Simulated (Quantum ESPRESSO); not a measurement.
# EuO: orders under biaxial strain, part 2 of 2

Wanted: the trend of the moments of EuO with biaxial strain.

Quantum ESPRESSO 7.5; PBE with U = 6 eV on Eu f (atomic projectors); plane waves with SSSP 1.3 efficiency PBE potentials, no spin-orbit coupling.

So far, absolute magnetization (μB): step 2 (biaxial 0.97, ferro +) 7.22.

**4. Biaxial 0.97, no spin polarisation**

pw.in reads:

```
&CONTROL
  calculation = 'scf'
  prefix = 'pwscf'
  outdir = './tmp'
  pseudo_dir = './pseudo'
  disk_io = 'nowf'
  tprnfor = .true.
  tstress = .true.
/
&SYSTEM
  ibrav = 0
  celldm(1) = 8
  nat = 2
  ntyp = 2
  ecutwfc = 55
  ecutrho = 440
  nbnd = 18
  occupations = 'smearing'
  smearing = 'fd'
  degauss = 0.00367493
/
&ELECTRONS
  conv_thr = 4d-09
  electron_maxstep = 150
  mixing_beta = 0.3
/
ATOMIC_SPECIES
Eu    151.9640 Eu.paw.z_17.atompaw.wentzcovitch.v1.2.upf
O      15.9990 O.pbe-n-kjpaw_psl.0.1.UPF
CELL_PARAMETERS alat
   0.0000000000000    0.5893205405952    0.6075469490672
   0.5893205405952    0.0000000000000    0.6075469490672
   0.5893205405952    0.5893205405952    0.0000000000000
ATOMIC_POSITIONS crystal
Eu      0.0000000000    0.0000000000    0.0000000000
O       0.5000000000    0.5000000000    0.5000000000
K_POINTS automatic
8 8 8 0 0 0
HUBBARD {atomic}
U Eu-4f 6.0000
```

Run with:

```bash
$ OMP_NUM_THREADS=1 mpirun -n 4 pw.x -nk 4 -in pw.in > pw.out
```

Log:

```text
     [... lines left out ...]
Program PWSCF v.7.5 starts
     [... lines left out ...]
     number of atoms/cell      =            2
     [... lines left out ...]
     number of electrons       =        23.00
     number of Kohn-Sham states=           18
     kinetic-energy cutoff     =      55.0000  Ry
     charge density cutoff     =     440.0000  Ry
     scf convergence threshold =      4.0E-09
     [... lines left out ...]
     16 Sym. Ops., with inversion, found
     [... lines left out ...]
     number of k points=    59  Fermi-Dirac smearing, width (Ry)=  0.0037
     [... lines left out ...]
     iteration # 36     ecut=    55.00 Ry     beta= 0.30
     [... lines left out ...]
     Tr[ns(  1)] =   6.26615
     [... lines left out ...]
     the Fermi energy is    15.9765 ev
!    total energy              =    -683.84949065 Ry
     [... lines left out ...]
     estimated scf accuracy    <          5.1E-10 Ry
     smearing contrib. (-TS)   =      -0.00111412 Ry
     [... lines left out ...]
     convergence has been achieved in  36 iterations
     [... lines left out ...]
     Total force =     0.000000     Total SCF correction =     0.000000
     [... lines left out ...]
          total   stress  (Ry/bohr**3)                   (kbar)     P=      -66.13
     [... lines left out ...]
```

It took 46 s on 4 MPI ranks of Arm Neoverse V1, shared host; peak memory 0.6 GiB; 3 min of CPU time.

Read from the output:

```yaml
smearing_term_ts: 0.01516 eV
pressure: -6.613 GPa
final_state: non-magnetic (no spin polarisation)
```

**5. Biaxial 1.03, ferro +**

Edit pw.in of step 4 so:

```diff
@@ -16,3 +16,3 @@
   ecutrho = 440
-  nbnd = 18
+  nbnd = 22
   occupations = 'smearing'
@@ -20,2 +20,5 @@
   degauss = 0.00367493
+  nspin = 2
+  starting_magnetization(1) = 0.4118
+  starting_magnetization(2) = 0
 /
@@ -30,5 +33,5 @@
 CELL_PARAMETERS alat
-   0.0000000000000    0.5893205405952    0.6075469490672
-   0.5893205405952    0.0000000000000    0.6075469490672
-   0.5893205405952    0.5893205405952    0.0000000000000
+   0.0000000000000    0.6257733575392    0.6075469490672
+   0.6257733575392    0.0000000000000    0.6075469490672
+   0.6257733575392    0.6257733575392    0.0000000000000
 ATOMIC_POSITIONS crystal
```

Log:

```text
     [... lines left out ...]
Program PWSCF v.7.5 starts
     [... lines left out ...]
     number of atoms/cell      =            2
     [... lines left out ...]
     number of electrons       =        23.00
     number of Kohn-Sham states=           22
     kinetic-energy cutoff     =      55.0000  Ry
     charge density cutoff     =     440.0000  Ry
     scf convergence threshold =      4.0E-09
     [... lines left out ...]
     16 Sym. Ops., with inversion, found
     [... lines left out ...]
     number of k points=    59  Fermi-Dirac smearing, width (Ry)=  0.0037
     [... lines left out ...]
     iteration # 12     ecut=    55.00 Ry     beta= 0.30
     [... lines left out ...]
     Magnetic moment per site  (integrated on atomic sphere of radius R)
     atom   1 (R=0.251)  charge= 13.8560  magn=  6.7387
     atom   2 (R=0.251)  charge=  6.4442  magn= -0.0891
     [... lines left out ...]
     Tr[ns(  1)] (up, down, total) =   6.91622  0.01942  6.93565
     [... lines left out ...]
     the Fermi energy is    12.3030 ev
!    total energy              =    -684.42497132 Ry
     [... lines left out ...]
     estimated scf accuracy    <          4.9E-10 Ry
     smearing contrib. (-TS)   =      -0.00004390 Ry
     [... lines left out ...]
     total magnetization       =     7.00 Bohr mag/cell
     absolute magnetization    =     7.20 Bohr mag/cell
     convergence has been achieved in  12 iterations
     [... lines left out ...]
     Total force =     0.000000     Total SCF correction =     0.000000
     [... lines left out ...]
          total   stress  (Ry/bohr**3)                   (kbar)     P=      -32.03
     [... lines left out ...]
```

Elapsed: 47 s, on 4 MPI ranks; peak memory 0.71 GiB; 3.1 min of CPU time.

This step gave:

| Quantity | Value |
| --- | --- |
| smearing term TS | 5.97e-4 eV |
| pressure | -3.203 GPa |
| magnetization | 7 μB |
| absolute magnetization | 7.199 μB |
| final state | ferromagnetic |
| largest moment | 6.739 μB |

**6. The series**

The runs not shown differ from these in the moved quantity alone.

States, by row:

| biaxial | ferro + | antiferro q=(0,0,1/2) +- | no spin polarisation |
| --- | --- | --- | --- |
| 0.97 | ferromagnetic | antiferromagnetic | non-magnetic |
| 0.98 | ferromagnetic | antiferromagnetic | non-magnetic |
| 0.99 | ferromagnetic | antiferromagnetic | non-magnetic |
| 1 | ferromagnetic | antiferromagnetic | - |
| 1.01 | ferromagnetic | antiferromagnetic | non-magnetic |
| 1.02 | ferromagnetic | antiferromagnetic | non-magnetic |
| 1.03 | ferromagnetic | antiferromagnetic | non-magnetic |

Table of largest site moment by biaxial:

| biaxial (factor) | ferro + (μB) | antiferro q=(0,0,1/2) +- (μB) |
| --- | --- | --- |
| 0.9700 | 6.68 | 6.67 |
| 0.9800 | 6.70 | 6.69 |
| 0.9900 | 6.71 | 6.70 |
| 1.0000 | 6.73 | 6.72 |
| 1.0100 | 6.73 | 6.72 |
| 1.0200 | 6.73 | 6.73 |
| 1.0300 | 6.74 | 6.73 |

The energy less that of the parallel start by biaxial; values in meV a seeded atom:

| biaxial (factor) | antiferro q=(0,0,1/2) +- | no spin polarisation |
| --- | --- | --- |
| 0.9700 | 39.9 | 7779 |
| 0.9800 | 36.2 | 7840 |
| 0.9900 | 32.9 | 7899 |
| 1.0000 | 29.8 | - |
| 1.0100 | 27.0 | 10812 |
| 1.0200 | 24.6 | 10842 |
| 1.0300 | 22.5 | 10871 |

The energy over the lowest by biaxial; values in meV an atom:

| biaxial (factor) | ferro + | antiferro q=(0,0,1/2) +- | no spin polarisation |
| --- | --- | --- | --- |
| 0.9700 | 36.2 | 56.1 | 3926 |
| 0.9800 | 18.4 | 36.5 | 3939 |
| 0.9900 | 6.88 | 23.3 | 3956 |
| 1.0000 | 0.952 | 15.9 | - |
| 1.0100 | 0 | 13.5 | 5406 |
| 1.0200 | 3.42 | 15.7 | 5425 |
| 1.0300 | 10.7 | 22.0 | 5446 |

**7. Outcome**

```
moment, parallel start       : 6.68 to 6.74 μB
states met from these starts : antiferromagnetic and ferromagnetic
```

In words: The moment of the parallel start goes from 6.68 μB at 0.97 to 6.74 μB at 1.03. The net moment of the cell goes from 7 to 7 μB. The radius of the spheres follows the nearest distance, so part of the change of the site moments is the spheres'. The energy against the spinless run jumps between two points, so runs change to another solution there. The largest moment of the start antiferro q=(0,0,1/2) +- lies between 6.67 and 6.73 μB. Dashes mark runs that did not finish or were not started for lack of time. The start antiferro q=(0,0,1/2) +- lies over the parallel one at every finished point, by 22.5 to 39.9 meV a seeded atom. The 4f shell is half filled, so the spin-only picture is fair.

[Logs and program files are shortened in this print: banners, set-up blocks, solver, clock and traceback lines can be left out without a mark of their own.]

[Logs are printed without paths, hosts, clocks, repeated set-up lines and the standing remarks that a program may print on its own settings, such as how far it seeks lower states.]

[Hosts, paths, dates, database ids (printed as entryN), source tags and the programs' standing remarks are cut or masked in the printed files.]

[Where a cell is said to come from a database of computed structures, the database is the Materials Project.]
